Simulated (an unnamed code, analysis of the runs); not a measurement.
**From contact to tunnelling in a linear As chain**

How fast does the current decay across a gap in a linear As chain?

Program: the unnamed code. Level of theory: DFT PBEsol, plane waves, PAW; relaxation of a chain's period, in the first sound run; inputs show where later runs differ. Results are calculated unless marked as measured.

Most raw output is cut from this account.

### 1. The starting structure

The cell holds 1 atom: 1 As. Cell: a = 7.500 Å, b = 7.500 Å, c = 2.213 Å, α = 90.0°, β = 90.0°, γ = 90.0°. Vacuum lies along a and b. The structure's axis is c.

### 2. Relaxation of atoms and period

Band widths follow the bond lengths, so the chain is relaxed first. The atoms and the third cell vector are free; the box across stays fixed as vacuum. Moments are seeded so that a magnetic state can form if it lies lower. A Fermi-Dirac smearing is set since the result may be a metal. The pressure printed is a third of the stress's trace over the whole box, vacuum included; only the stress along the axis is relaxed.

Input file input.yaml:

```yaml
crystal:
  lattice:
    - [7.5, 0.0, 0.0]
    - [0.0, 7.5, 0.0]
    - [0.0, 0.0, 2.2134]
  atoms:
    - { symbol: As, position: [0.5, 0.5, 0.0], spin: 0.3 }
magnetization:
  spin_polarized: true
kpoints:
  mp_grid: { grid: [1, 1, 37] }
scf:
  occupations: { method: fermi_dirac, width: 0.05 }
hamiltonian:
  xc: pbesol
relax:
  cell: { fix: [a, b, alpha, beta, gamma] }
  max_steps: 60
```

Run with:

```sh
$ dft run input.yaml --threads 4 --pin off --max-ram 8192MiB --backend cpu --events-out ev --progress --plain --runs-dir out
```

Run time: 4.5 s. Hardware: 4 threads of Arm Neoverse V2, shared host; peak memory 0.38 GiB.

Step by step:

| step | energy less that of the first step (eV) | largest force component (eV/Å) | pressure (GPa) | volume (Å³) |
| --- | --- | --- | --- | --- |
| 1 | 0.0000 | 0.0000 | 1.54 | 124.50 |
| 2 | -0.0596 | 0.0000 | 0.30 | 128.44 |
| 3 | -0.0612 | 0.0000 | 0.13 | 129.12 |
| 4 | -0.0613 | 0.0000 | 0.08 | 129.30 |
| 5* | -0.0615 | 0.0000 | 0.09 | 129.30 |

Relaxation steps marked * repeat the geometry before them on a plane-wave basis chosen anew for their cell, so energy and pressure can jump there.

| cell as run | before | after | change |
| --- | --- | --- | --- |
| c (Å) | 2.213 | 2.299 | +3.9 % |

Final coordinates:

```cif
data_structure
_symmetry_space_group_name_H-M 'P 1'
_symmetry_Int_Tables_number 1
_cell_length_a 7.5000
_cell_length_b 7.5000
_cell_length_c 2.2987
_cell_angle_alpha 90.000
_cell_angle_beta 90.000
_cell_angle_gamma 90.000
_cell_volume 129.30
loop_
_atom_site_label
_atom_site_type_symbol
_atom_site_fract_x
_atom_site_fract_y
_atom_site_fract_z
_atom_site_occupancy
As1 As 0.50000 0.50000 0.00000 1
```

This step gave:

```yaml
energy_at_zero_smearing: -4811.7202 eV
cell_length_along_the_wire: 2.299 Å
```

The cell's length comes to 2.299 Å with no moment.

### 3. Bands of the perfect wire

This step: DFT PBEsol, plane waves, PAW; channels and complex bands of a perfect chain (unnamed code).

At the relaxed period the Bloch states of the perfect chain are found at each energy: those that move forward count the open channels, and those that decay describe how a disturbance dies away inside the wire itself. An energy step of 0.035 eV is under the 0.039 eV that the program asks for its thermal average at 300 K.

input.yaml, the sections that differ from step 2:

```yaml
crystal:
  lattice:
    - [7.5, 0.0, 0.0]
    - [0.0, 7.5, 0.0]
    - [0.0, 0.0, 2.2987171267]
  atoms:
    - { symbol: As, position: [0.5, 0.5, 0.0] }
kpoints:
  mp_grid: { grid: [1, 1, 35] }
output:
  transmission:
    e_range: [-2, 2]
    de: 0.035
    kmesh: [1, 1]
    reduced_basis: true
    leads: [[0, 0]]
# scf, hamiltonian: as in step 2
# magnetization: removed
# relax: removed
```

It took 5.2 s on 4 threads; peak memory 0.41 GiB.

This step gave:

```yaml
energy_at_zero_smearing: -4811.7239 eV
channels_at_the_energy_nearest_the_fermi_level_one_spin: 3
conductance_of_the_lead_as_this_run_defines_it: 3.000 G₀
band_gap: 0 eV
```

The open channels of the lead, one spin stays at 3 for energy from -2 to 1.99 eV.

The slowest values at each energy, most degenerate partners merged, listed up to 1.5 1/Å. The Im kz of the slowest decaying states by energy, zero at the Fermi level:

| energy (eV) | decay 1 (Å⁻¹) | decay 2 (Å⁻¹) | decay 3 (Å⁻¹) | decay 4 (Å⁻¹) |
| --- | --- | --- | --- | --- |
| -2.000 | 1.24 | 1.40 | - | - |
| -1.790 | 1.22 | 1.38 | 1.50 | - |
| -1.615 | 1.20 | 1.37 | 1.48 | - |
| -1.405 | 1.17 | 1.35 | 1.46 | 1.49 |
| -1.195 | 1.15 | 1.32 | 1.44 | 1.47 |
| -0.985 | 1.13 | 1.30 | 1.42 | 1.45 |
| -0.810 | 1.10 | 1.29 | 1.40 | 1.43 |
| -0.600 | 1.08 | 1.26 | 1.38 | 1.41 |
| -0.390 | 1.05 | 1.24 | 1.36 | 1.39 |
| -0.215 | 1.03 | 1.22 | 1.35 | 1.38 |
| -0.005 | 1.00 | 1.20 | 1.33 | 1.36 |
| 0.205 | 0.975 | 1.18 | 1.30 | 1.34 |
| 0.415 | 0.946 | 1.15 | 1.28 | 1.32 |
| 0.590 | 0.921 | 1.13 | 1.26 | 1.30 |
| 0.800 | 0.890 | 1.11 | 1.24 | 1.28 |
| 1.010 | 0.858 | 1.08 | 1.22 | 1.26 |
| 1.185 | 0.830 | 1.06 | 1.20 | 1.24 |
| 1.395 | 0.796 | 1.03 | 1.18 | 1.22 |
| 1.605 | 0.760 | 1.01 | 1.15 | 1.20 |
| 1.815 | 0.722 | 0.979 | 1.13 | 1.17 |

By hand: the program gives 4.1323 × 10^14 S/m² over the cell's cross-section of 56.25 Å² = 5.625 × 10^-19 m², so one cell conducts 2.324 × 10^-4 S. Divided by G0 = 2e²/h = 7.748 × 10^-5 S this is 3.00 G0, a resistance of 4.30 kΩ.

At the computed energy nearest the Fermi level there are 3 channels a spin, and the thermal average gives 3.00 G₀.

### 4. Transmission between the leads, stretch of the bond -0.2 Å

This step: DFT PBEsol, plane waves, PAW; transmission of a junction in a chain (unnamed code).

System of this step: linear As chain. The cell holds 14 atoms: 14 As. Cell: a = 7.500 Å, b = 7.500 Å, c = 31.982 Å, α = 90.0°, β = 90.0°, γ = 90.0°. Vacuum lies along a and b. The structure's axis is c.

The cell is now read as a scatterer between two semi-infinite leads, named by two sites one period apart. The scattering states in its self-consistent potential are matched to the leads' states at each energy. One point across is taken, as for a wire in vacuum.

Input file input.yaml:

```yaml
crystal:
  lattice:
    - [7.5, 0.0, 0.0]
    - [0.0, 7.5, 0.0]
    - [0.0, 0.0, 31.9820397736]
  atoms:
    - { symbol: As, position: [0.5, 0.5, 0.0] }
    - { symbol: As, position: [0.5, 0.5, 0.071875251] }
    - { symbol: As, position: [0.5, 0.5, 0.143750501] }
    - { symbol: As, position: [0.5, 0.5, 0.215625752] }
    - { symbol: As, position: [0.5, 0.5, 0.287501003] }
    - { symbol: As, position: [0.5, 0.5, 0.359376254] }
    - { symbol: As, position: [0.5, 0.5, 0.431251504] }
    - { symbol: As, position: [0.5, 0.5, 0.496873245] }
    - { symbol: As, position: [0.5, 0.5, 0.568748496] }
    - { symbol: As, position: [0.5, 0.5, 0.640623746] }
    - { symbol: As, position: [0.5, 0.5, 0.712498997] }
    - { symbol: As, position: [0.5, 0.5, 0.784374248] }
    - { symbol: As, position: [0.5, 0.5, 0.856249499] }
    - { symbol: As, position: [0.5, 0.5, 0.928124749] }
kpoints:
  mp_grid: { grid: [1, 1, 4] }
scf:
  occupations: { method: fermi_dirac, width: 0.05 }
hamiltonian:
  xc: pbesol
output:
  transmission:
    e_range: [-2, 2]
    de: 0.035
    kmesh: [1, 1]
    reduced_basis: true
    leads: [[13, 0]]
  dos: { projected: true, e_range: [-4, 3] }
  write_potential: true
  write_density: true
  volumetric_format: npy
```

Run time: 27 s. Hardware: 4 threads; peak memory 3.3 GiB; 1.7 min of CPU time.

Numbers from this step:

| Quantity | Value |
| --- | --- |
| energy at zero smearing | -67363.8764 eV |
| transmission at the energy nearest the Fermi level, one spin | 2.914 |
| step of the lead's Hamiltonian | 11.5 meV |
| conductance of the junction | 2.913 G₀ |

Transmission, one spin against energy, zero at the Fermi level:

| energy (eV) | transmission, one spin |
| --- | --- |
| -2.000 | 2.30 |
| -1.895 | 2.43 |
| -1.790 | 2.52 |
| -1.685 | 2.58 |
| -1.615 | 2.61 |
| -1.510 | 2.65 |
| -1.405 | 2.68 |
| -1.300 | 2.70 |
| -1.195 | 2.71 |
| -1.090 | 2.72 |
| -0.985 | 2.74 |
| -0.915 | 2.76 |
| -0.810 | 2.78 |
| -0.705 | 2.81 |
| -0.600 | 2.84 |
| -0.495 | 2.87 |
| -0.390 | 2.89 |
| -0.285 | 2.90 |
| -0.215 | 2.91 |
| -0.110 | 2.91 |
| -0.075 | 2.91 |
| -0.005 | 2.91 |
| 0.100 | 2.91 |
| 0.205 | 2.90 |
| 0.310 | 2.90 |
| 0.415 | 2.89 |
| 0.485 | 2.88 |
| 0.590 | 2.88 |
| 0.695 | 2.87 |
| 0.800 | 2.87 |
| 0.905 | 2.87 |
| 1.010 | 2.87 |
| 1.115 | 2.87 |
| 1.185 | 2.87 |
| 1.290 | 2.87 |
| 1.395 | 2.86 |
| 1.500 | 2.86 |
| 1.605 | 2.85 |
| 1.710 | 2.85 |
| 1.815 | 2.84 |
| 1.885 | 2.84 |

The open channels of the lead, one spin stays at 3 for energy from -2 to 1.99 eV.

Projected DOS an atom over height of the atomic layer and energy from the Fermi level. Layers: As As As As As As As As As As As As As As (hydrogen named only where alone); broadened by a Gaussian of 0.15 eV, since few k-points sample the long cell.

Values in states/eV, 22 rows by 14 columns, each cell a mean:
```
0.65 0.36 0.38 0.64 0.61 0.40 0.43 0.43 0.40 0.61 0.64 0.38 0.36 0.65
0.57 0.56 0.51 0.57 0.62 0.51 0.48 0.48 0.51 0.62 0.57 0.51 0.56 0.57
0.50 0.83 0.56 0.47 0.75 0.65 0.47 0.47 0.65 0.75 0.47 0.56 0.83 0.50
0.48 0.67 0.49 0.47 0.65 0.51 0.46 0.46 0.51 0.65 0.47 0.49 0.67 0.48
0.62 0.42 0.72 0.49 0.53 0.70 0.42 0.42 0.70 0.53 0.49 0.72 0.42 0.62
0.70 0.51 0.81 0.52 0.70 0.70 0.53 0.53 0.70 0.70 0.52 0.81 0.51 0.70
0.62 0.68 0.58 0.71 0.54 0.76 0.50 0.50 0.76 0.54 0.71 0.58 0.68 0.62
0.62 0.71 0.56 0.75 0.52 0.80 0.50 0.50 0.80 0.52 0.75 0.56 0.71 0.62
0.69 0.79 0.63 0.83 0.58 0.88 0.52 0.52 0.88 0.58 0.83 0.63 0.79 0.69
0.73 0.80 0.63 0.90 0.55 0.93 0.54 0.54 0.93 0.55 0.90 0.63 0.80 0.73
0.87 0.61 0.99 0.71 0.73 0.97 0.54 0.54 0.97 0.73 0.71 0.99 0.61 0.87
0.96 0.88 1.14 0.70 1.07 1.08 0.62 0.62 1.08 1.07 0.70 1.14 0.88 0.96
0.97 1.27 0.90 0.83 1.46 1.05 0.60 0.60 1.05 1.46 0.83 0.90 1.27 0.97
1.48 1.22 1.21 1.65 1.78 0.97 0.65 0.65 0.97 1.78 1.65 1.21 1.22 1.48
1.89 1.98 2.18 2.11 1.58 0.89 0.98 0.98 0.89 1.58 2.11 2.18 1.98 1.89
1.20 1.19 1.13 0.96 0.87 1.20 2.61 2.61 1.20 0.87 0.96 1.13 1.19 1.20
0.23 0.23 0.24 0.28 0.43 0.87 2.01 2.01 0.87 0.43 0.28 0.24 0.23 0.23
0.13 0.14 0.16 0.16 0.17 0.21 0.32 0.32 0.21 0.17 0.16 0.16 0.14 0.13
0.10 0.11 0.13 0.13 0.12 0.11 0.10 0.10 0.11 0.12 0.13 0.13 0.11 0.10
0.10 0.10 0.09 0.09 0.09 0.09 0.09 0.09 0.09 0.09 0.09 0.09 0.10 0.10
0.15 0.14 0.12 0.11 0.12 0.13 0.13 0.13 0.13 0.12 0.11 0.12 0.14 0.15
0.16 0.15 0.14 0.13 0.13 0.14 0.13 0.13 0.14 0.13 0.13 0.14 0.15 0.16
```
Columns: height of the atomic layer (Å) from 4.6e-9 to 29.7; rows upwards: energy from the Fermi level (eV) from -3.98 to 1.47.

By hand: the program gives 4.0128 × 10^14 S/m² over the cell's cross-section of 56.25 Å² = 5.625 × 10^-19 m², so one cell conducts 2.257 × 10^-4 S. Divided by G0 = 2e²/h = 7.748 × 10^-5 S this is 2.91 G0, a resistance of 4.43 kΩ.

The conductance is 2.91 G₀, with 3 channels a spin open in the lead. The lead's Hamiltonian steps by 11.5 meV, which the program lets pass, though it counts in the error estimate.

### 5. The open system, stretch of the bond 0.3 Å

The bond is now opened by 0.3 Å, the other bonds kept.

The cell differs from the one that the last finished run ended in (c 31.982 → 32.482 Å).

input.yaml, the sections that differ from step 4:

```yaml
crystal:
  lattice:
    - [7.5, 0.0, 0.0]
    - [0.0, 7.5, 0.0]
    - [0.0, 0.0, 32.4820397736]
  atoms:
    - { symbol: As, position: [0.5, 0.5, 0.0] }
    - { symbol: As, position: [0.5, 0.5, 0.070768866] }
    - { symbol: As, position: [0.5, 0.5, 0.141537732] }
    - { symbol: As, position: [0.5, 0.5, 0.212306599] }
    - { symbol: As, position: [0.5, 0.5, 0.283075465] }
    - { symbol: As, position: [0.5, 0.5, 0.353844331] }
    - { symbol: As, position: [0.5, 0.5, 0.424613197] }
    - { symbol: As, position: [0.5, 0.5, 0.504617937] }
    - { symbol: As, position: [0.5, 0.5, 0.575386803] }
    - { symbol: As, position: [0.5, 0.5, 0.646155669] }
    - { symbol: As, position: [0.5, 0.5, 0.716924535] }
    - { symbol: As, position: [0.5, 0.5, 0.787693401] }
    - { symbol: As, position: [0.5, 0.5, 0.858462268] }
    - { symbol: As, position: [0.5, 0.5, 0.929231134] }
# kpoints, scf, hamiltonian, output: as in step 4
```

Elapsed: 27 s, on 4 threads; peak memory 3.3 GiB.

Numbers from this step:

* energy at zero smearing: -67363.9839 eV
* transmission at the energy nearest the Fermi level, one spin: 2.763
* step of the lead's Hamiltonian: 19.6 meV
* conductance of the junction: 2.762 G₀

The transmission, one spin by energy, zero at the Fermi level:

| energy (eV) | transmission, one spin |
| --- | --- |
| -2.000 | 1.76 |
| -1.895 | 1.92 |
| -1.790 | 2.03 |
| -1.685 | 2.12 |
| -1.615 | 2.18 |
| -1.510 | 2.24 |
| -1.405 | 2.29 |
| -1.300 | 2.32 |
| -1.195 | 2.33 |
| -1.090 | 2.34 |
| -0.985 | 2.36 |
| -0.915 | 2.38 |
| -0.810 | 2.42 |
| -0.705 | 2.48 |
| -0.600 | 2.55 |
| -0.495 | 2.62 |
| -0.390 | 2.68 |
| -0.285 | 2.72 |
| -0.215 | 2.74 |
| -0.110 | 2.76 |
| -0.040 | 2.76 |
| -0.005 | 2.76 |
| 0.100 | 2.76 |
| 0.205 | 2.74 |
| 0.310 | 2.72 |
| 0.415 | 2.70 |
| 0.485 | 2.69 |
| 0.590 | 2.68 |
| 0.695 | 2.67 |
| 0.800 | 2.66 |
| 0.905 | 2.67 |
| 1.010 | 2.67 |
| 1.115 | 2.67 |
| 1.185 | 2.67 |
| 1.290 | 2.67 |
| 1.395 | 2.66 |
| 1.500 | 2.66 |
| 1.605 | 2.65 |
| 1.710 | 2.63 |
| 1.815 | 2.62 |
| 1.885 | 2.61 |

Projected DOS an atom over height of the atomic layer and energy from the Fermi level. Layers: As As As As As As As As As As As As As As (hydrogen named only where alone); broadened by a Gaussian of 0.15 eV, since few k-points sample the long cell.

Values in states/eV, 22 rows by 14 columns, each cell a mean:
```
0.75 0.74 0.40 0.39 0.69 0.71 0.71 0.69 0.39 0.40 0.74 0.75 0.37 0.37
0.54 0.57 0.40 0.40 0.58 0.56 0.56 0.58 0.40 0.40 0.57 0.54 0.42 0.42
0.42 0.73 0.80 0.46 0.63 0.86 0.86 0.63 0.46 0.80 0.73 0.42 0.78 0.78
0.41 0.62 0.68 0.42 0.57 0.74 0.74 0.57 0.42 0.68 0.62 0.41 0.66 0.66
0.68 0.37 0.63 0.57 0.39 0.75 0.75 0.39 0.57 0.63 0.37 0.68 0.48 0.48
0.80 0.42 0.77 0.60 0.52 0.86 0.86 0.52 0.60 0.77 0.42 0.80 0.56 0.56
0.57 0.72 0.51 0.80 0.44 0.89 0.89 0.44 0.80 0.51 0.72 0.57 0.65 0.65
0.56 0.83 0.49 0.90 0.44 0.97 0.97 0.44 0.90 0.49 0.83 0.56 0.71 0.71
0.63 0.85 0.55 0.92 0.47 1.01 1.01 0.47 0.92 0.55 0.85 0.63 0.76 0.76
0.69 0.78 0.62 0.88 0.46 1.03 1.03 0.46 0.88 0.62 0.78 0.69 0.74 0.74
1.07 0.44 1.11 0.62 0.72 1.06 1.06 0.72 0.62 1.11 0.44 1.07 0.69 0.69
0.84 0.82 1.21 0.54 1.02 1.18 1.18 1.02 0.54 1.21 0.82 0.84 0.95 0.95
0.91 1.31 1.05 0.64 1.49 1.31 1.31 1.49 0.64 1.05 1.31 0.91 1.09 1.09
1.52 1.29 0.93 1.38 2.01 1.28 1.28 2.01 1.38 0.93 1.29 1.52 1.22 1.22
1.89 1.80 2.08 2.33 2.08 1.06 1.06 2.08 2.33 2.08 1.80 1.89 1.98 1.98
1.37 1.40 1.44 1.26 0.90 0.44 0.44 0.90 1.26 1.44 1.40 1.37 1.34 1.34
0.27 0.26 0.25 0.24 0.20 0.17 0.17 0.20 0.24 0.25 0.26 0.27 0.29 0.29
0.15 0.13 0.14 0.15 0.15 0.17 0.17 0.15 0.15 0.14 0.13 0.15 0.16 0.16
0.13 0.12 0.11 0.12 0.14 0.17 0.17 0.14 0.12 0.11 0.12 0.13 0.14 0.14
0.08 0.07 0.07 0.08 0.08 0.09 0.09 0.08 0.08 0.07 0.07 0.08 0.08 0.08
0.11 0.12 0.13 0.13 0.12 0.11 0.11 0.12 0.13 0.13 0.12 0.11 0.10 0.10
0.15 0.16 0.17 0.17 0.16 0.16 0.16 0.16 0.17 0.17 0.16 0.15 0.14 0.14
```
Columns: height of the atomic layer (Å) from 2.30 to 32.5 (not evenly spaced); rows upwards: energy from the Fermi level (eV) from -3.98 to 1.47.

The conductance is 2.76 G₀, with 3 channels a spin open in the lead. The conductance is 0.95 times that of the last run that gave one. The lead's Hamiltonian steps by 19.6 meV, which the program lets pass, though it counts in the error estimate.

### 6. Landauer integrals

This step: Landauer integrals over the computed T(E), interpolated linearly between its energies (analysis of the runs above).

Conductance and thermopower are moments of T(E) over the thermal window; sliding the window along E stands for a gate that leaves T(E) rigid.

Numbers from this step:

```
conductance at 300 K, interpolated from T(E) : 2.762 G₀
thermopower at 300 K                         : 0.08974 μV/K
Lorenz number over L0                        : 0.9982
```

T(E) held rigid; rough near sharp steps of T(E). Conductance at 300 K against shift of the leads' level:

shift of the leads' level (eV), conductance at 300 K (G₀) and a bar from the least value:
```
    -1.65       2.15 
    -1.55       2.22 ###
    -1.40       2.29 #######
    -1.30       2.31 ########
    -1.20       2.33 #########
    -1.10       2.34 #########
    -0.95       2.37 ###########
    -0.85       2.41 #############
    -0.75       2.46 ###############
    -0.65       2.52 ##################
    -0.50       2.62 #######################
    -0.40       2.67 ##########################
    -0.30       2.72 ############################
    -0.15       2.75 ##############################
    -0.05       2.76 ##############################
     0.05       2.76 ##############################
     0.15       2.75 #############################
     0.30       2.72 ############################
     0.40       2.70 ###########################
     0.50       2.69 ##########################
     0.65       2.67 ##########################
     0.75       2.67 #########################
     0.85       2.67 #########################
     0.95       2.67 #########################
     1.10       2.67 #########################
     1.20       2.67 #########################
     1.30       2.67 #########################
     1.40       2.66 #########################
     1.55       2.65 #########################
     1.65       2.64 ########################
```

T(E) held rigid; rough near sharp steps of T(E). The thermopower at 300 K by shift of the leads' level:

| shift of the leads' level (eV) | thermopower at 300 K (μV/K) |
| --- | --- |
| -1.65 | -2.56 |
| -1.55 | -1.99 |
| -1.45 | -1.40 |
| -1.40 | -1.11 |
| -1.30 | -0.635 |
| -1.20 | -0.386 |
| -1.10 | -0.418 |
| -1.05 | -0.532 |
| -0.95 | -0.900 |
| -0.85 | -1.34 |
| -0.75 | -1.70 |
| -0.65 | -1.88 |
| -0.60 | -1.88 |
| -0.50 | -1.71 |
| -0.40 | -1.38 |
| -0.30 | -0.971 |
| -0.20 | -0.563 |
| -0.15 | -0.376 |
| -0.05 | -0.0483 |
| 0.05 | 0.209 |
| 0.15 | 0.390 |
| 0.20 | 0.449 |
| 0.30 | 0.502 |
| 0.40 | 0.474 |
| 0.50 | 0.385 |
| 0.60 | 0.261 |
| 0.65 | 0.195 |
| 0.75 | 0.0765 |
| 0.85 | -0.00991 |
| 0.95 | -0.0528 |
| 1.05 | -0.0516 |
| 1.10 | -0.0363 |
| 1.20 | 0.0160 |
| 1.30 | 0.0866 |
| 1.40 | 0.163 |
| 1.45 | 0.200 |
| 1.55 | 0.266 |
| 1.65 | 0.317 |

The two levels move by half the bias each and T(E) is held rigid. The current from the zero-bias T(E) by bias:

| bias (V) | current from the zero-bias T(E) (μA) |
| --- | --- |
| 0.000 | 0 |
| 0.100 | 21.4 |
| 0.200 | 42.8 |
| 0.300 | 64.1 |
| 0.400 | 85.4 |
| 0.500 | 107 |
| 0.600 | 128 |
| 0.700 | 149 |
| 0.800 | 170 |
| 0.900 | 190 |
| 1.000 | 211 |
| 1.100 | 232 |
| 1.200 | 252 |
| 1.300 | 272 |
| 1.400 | 292 |
| 1.500 | 312 |
| 1.600 | 332 |
| 1.700 | 351 |
| 1.800 | 371 |
| 1.900 | 391 |
| 2.000 | 410 |

By hand, Mott's formula: S = −(π²k²T/3e) d ln T/dE, and π²k²T/3e = 7.33 μV/K × eV at 300 K. The computed T is 2.76 at -0.075 eV and 2.76 at +0.065 eV, so d ln T/dE ≈ -0.0113 per eV and S ≈ 0.0829 μV/K, against 0.0897 from the integrals.

The thermopower is 0.0897 μV/K. The Lorenz ratio is 1.00, where the Wiedemann-Franz law gives 1. Moving the level by up to 0.1 eV either way gives -0.20 to 0.31 μV/K.

(Continued in part 2 of 3.)

[Logs are printed without paths, hosts, clocks, repeated set-up lines and the standing remarks that a program may print on its own settings, such as how far it seeks lower states.]

[Hosts, paths, dates, database ids (printed as entryN), source tags and the programs' standing remarks are cut or masked in the printed files.]
